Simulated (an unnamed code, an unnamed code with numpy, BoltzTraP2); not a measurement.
# KNaBr2 (invented, alpha-NaFeO2 type): deformation potentials from strained cells, part 2 of 2

Aim: how do the band edges of KNaBr2 (invented, alpha-NaFeO2 type) move and split under small strains? The cell was relaxed beforehand at this level; its volume lies 3.9 % under that of the starting entry.

unnamed code; DFT PBEsol, scalar-relativistic, plane waves, PAW.

So far, gap on the ground-state mesh (eV): step 2 (tight relaxation) 4.15; step 3 (curvature at the band edges) 4.15; step 6 (strained cell: along x, +0.5 %) 4.13.

### 8. Strained cell: along z, +0.5 %

A stretch along z gives the potentials and stresses for that axis.

The cell differs from the one that the last finished run ended in (a 7.682 → 7.720 Å, b 7.682 → 7.720 Å, c 7.685 → 7.720 Å).

File input.yaml:

```yaml
crystal:
  lattice:
    - [2.1971482034, 1.2685242724, 7.2908960024]
    - [-2.1971482034, 1.2685242724, 7.2908960024]
    - [0.0, -2.5370480476, 7.2908960898]
  atoms:
    - { symbol: Na, position: [1.0, 0.0, 0.0] }
    - { symbol: K, position: [0.5, 0.5, 0.5] }
    - { symbol: Br, position: [0.2584764941, 0.2584764941, 0.2584764941] }
    - { symbol: Br, position: [0.7415235059, 0.7415235059, 0.7415235059] }
kpoints:
  mp_grid: { grid: [6, 6, 6] }
hamiltonian:
  xc: pbesol
scf:
  occupations: { method: gaussian, width: 0.01 }
  n_extra_bands: 7
output:
  forces: true
  stress: true
  eigenvalues: true
  eigenstates: { kpoints: [[0.0, 0.0, 0.0], [0.0, 0.0, 0.0]] }
  write_potential: true
  volumetric_format: npy
relax:
  adjacent_minimum: "off"
  f_tol: 0.002
  max_steps: 30
```

Started as:

```console
dft run input.yaml --threads 2 --pin off --max-ram 5120MiB --backend cpu --events-out ev --progress --plain --runs-dir out
```

Numbers of over 12 decimals in the logs are rounded to 6 here.

Log:

```text
[...]
Crystal: 4 atoms, lattice volume = 121.924 Å³
Basis set: ecut = 420 eV, 2425 PW (Γ), FFT grids on a1−a2, a2, −a2+a3, exchange–correlation on 60×108×60 points (8 copies of the dense FFT grid, shifted against one another)
Bands: 23, of which v1, the nominal top of the filled ones, is band 16 counted from 1 (15 counted from 0)
Symmetry: 12 space group operations
[...]
--- Relaxed structure (2 steps of the walk, 2 accepted, 0 SCFs on fresh bases) ---
  F+E_penalty+E_count = -8471.40637145 eV   max|allowed force component| = 3.903e-4 eV/Å
  atoms:
    - { symbol: Na, position: [1.0, 0.0, -5.551115123125783e-17] }
    - { symbol: K, position: [0.5, 0.5, 0.5] }
    - { symbol: Br, position: [0.258445, 0.258445, 0.258445] }
    - { symbol: Br, position: [0.741555, 0.741555, 0.741555] }
[key lines of the parts left out:]
SCF converged after 4 iterations
Free energy (F): -8471.406371 eV
Fermi energy:    3.425433 eV
P = ⅓ Tr σ = -0.0941 GPa (-0.941 kbar)
```

Wall time 6.1 s (2 threads of Arm Neoverse V2, shared host); peak memory 0.4 GiB.

From the run's Fermi level; bands 1 to 16 are filled. Levels at the listed points:

| k1 | k2 | k3 | band 14 (eV) | band 15 (eV) | band 16 (eV) | band 17 (eV) | band 18 (eV) | band 19 (eV) |
| --- | --- | --- | --- | --- | --- | --- | --- | --- |
| 0 | 0 | 0 | -2.074 | -2.074 | -2.073 | 2.073 | 4.146 | 5.342 |
| 0 | 0 | 0 | -2.074 | -2.074 | -2.073 | 2.073 | 4.146 | 5.342 |

### 9. Strained cell: along z, -0.5 %

The opposite sign, so that central differences cancel the even orders.

The cell differs from the one that the last finished run ended in (a 7.720 → 7.651 Å, b 7.720 → 7.651 Å, c 7.720 → 7.651 Å, α 33.1 → 33.4°, β 33.1 → 33.4°, γ 33.1 → 33.4°).

Edit input.yaml of step 8 so:

```diff
@@ -2,5 +2,5 @@
   lattice:
-    - [2.1971482034, 1.2685242724, 7.2908960024]
-    - [-2.1971482034, 1.2685242724, 7.2908960024]
-    - [0.0, -2.5370480476, 7.2908960898]
+    - [2.1971482034, 1.2685242724, 7.2183497735]
+    - [-2.1971482034, 1.2685242724, 7.2183497735]
+    - [0.0, -2.5370480476, 7.21834986]
   atoms:
```

Log:

```text
[...]
Crystal: 4 atoms, lattice volume = 120.711 Å³
Basis set: ecut = 420 eV, 2401 PW (Γ), FFT grids on a1−a2, a2, −a2+a3, exchange–correlation on 60×108×60 points (8 copies of the dense FFT grid, shifted against one another)
Bands: 23, of which v1, the nominal top of the filled ones, is band 16 counted from 1 (15 counted from 0)
Symmetry: 12 space group operations
[...]
--- Relaxed structure (2 steps of the walk, 2 accepted, 0 SCFs on fresh bases) ---
  F+E_penalty+E_count = -8471.40637978 eV   max|allowed force component| = 3.063e-4 eV/Å
  atoms:
    - { symbol: Na, position: [1.0, 1.1102230246251565e-16, -5.551115123125783e-17] }
    - { symbol: K, position: [0.500000, 0.500000, 0.5] }
    - { symbol: Br, position: [0.258515, 0.258515, 0.258515] }
    - { symbol: Br, position: [0.741485, 0.741485, 0.741485] }
[key lines of the parts left out:]
SCF converged after 4 iterations
Free energy (F): -8471.406380 eV
Fermi energy:    3.522906 eV
P = ⅓ Tr σ = 0.0935 GPa (0.935 kbar)
```

Wall time 6.1 s (2 threads); peak memory 0.39 GiB; 12 s of CPU time.

From the run's Fermi level; bands 1 to 16 are filled. Levels at the listed points:

| k1 | k2 | k3 | band 14 (eV) | band 15 (eV) | band 16 (eV) | band 17 (eV) | band 18 (eV) | band 19 (eV) |
| --- | --- | --- | --- | --- | --- | --- | --- | --- |
| 0 | 0 | 0 | -2.108 | -2.108 | -2.076 | 2.076 | 4.125 | 5.377 |
| 0 | 0 | 0 | -2.108 | -2.108 | -2.076 | 2.076 | 4.125 | 5.377 |

### 10. Deformation potentials

Levels of different cells share no zero. Differences between bands need none; single edges are taken against a deep semicore band.

This step: DFT PBEsol, scalar-relativistic, plane waves, PAW (unnamed code with numpy post-processing).

This step gave:

```yaml
modulus_for_uniform_scaling_voigt: 18.2 GPa
conduction_volume_potential: -0.608 eV, from the deepest semicore band
valence_volume_potential: 1.893 eV, from the deepest semicore band
longitudinal_constants: 29.3, 29.3, 28.9 GPa, along x, y and z of the run's Cartesian frame, ions relaxed
bulk_modulus: 18.1 GPa
volume_deformation_potential_of_the_gap: -2.502 eV, dE_gap/dlnV
```

Central differences at +-0.005; hydro per unit volume strain; mean over a degenerate set; potential at the nuclei: smooth potential under a Gaussian of 0.2 Å, mean over atoms; neither reference gives absolute potentials; axial rows are left out, since a level close to the edge can cross it under strain. Deformation, by row:

| strain | band | point | kx (Å⁻¹) | ky (Å⁻¹) | kz (Å⁻¹) | dE/d(strain), from the electrostatic potential at the nuclei (eV) | the same from the deepest semicore band (eV) | lowest branch less the mean (eV) | highest branch less the mean (eV) |
| --- | --- | --- | --- | --- | --- | --- | --- | --- | --- |
| hydro | conduction | Γ | 0 | 0 | 0 | - | -0.608 | - | - |
| hydro | valence | Γ | 0 | 0 | 0 | - | 1.893 | - | - |

One per cent more volume, by uniform scaling, moves the gap of 4.15 eV by -25 meV.

### 11. Summary of results

```
modulus for uniform scaling (Voigt)     : 18.2 GPa
conduction volume potential             : -0.608 eV, from the deepest semicore band
valence volume potential                : 1.893 eV, from the deepest semicore band
longitudinal constants                  : 29.3, 29.3, 28.9 GPa, along x, y and z of the run's Cartesian frame, ions relaxed
bulk modulus                            : 18.1 GPa
volume deformation potential of the gap : -2.502 eV, dE_gap/dlnV
```

**Reading.** The gap changes by -2.50 eV per unit of uniform volume strain; no pressure coefficient is given, since the simple scheme used here fails for monoclinic and triclinic cells, for very soft cells and where levels near the edge can cross. Uniform shrinking of the cell opens the gap. Differences between bands need no reference. Shifts of a single edge depend on the reference, and the one used here is not absolute. Spin–orbit coupling is left out, which can shift and split bands of the heavier elements. The structure was built on a prototype and is not known to exist; its stability against other structures was not tested.

[Launcher and loader lines and one remark on files are left out of these logs.]

[Logs are printed without paths, hosts, clocks, repeated set-up lines and the standing remarks that a program may print on its own settings, such as how far it seeks lower states.]

[Hosts, paths, dates, database ids (printed as entryN), source tags and the programs' standing remarks are cut or masked in the printed files.]
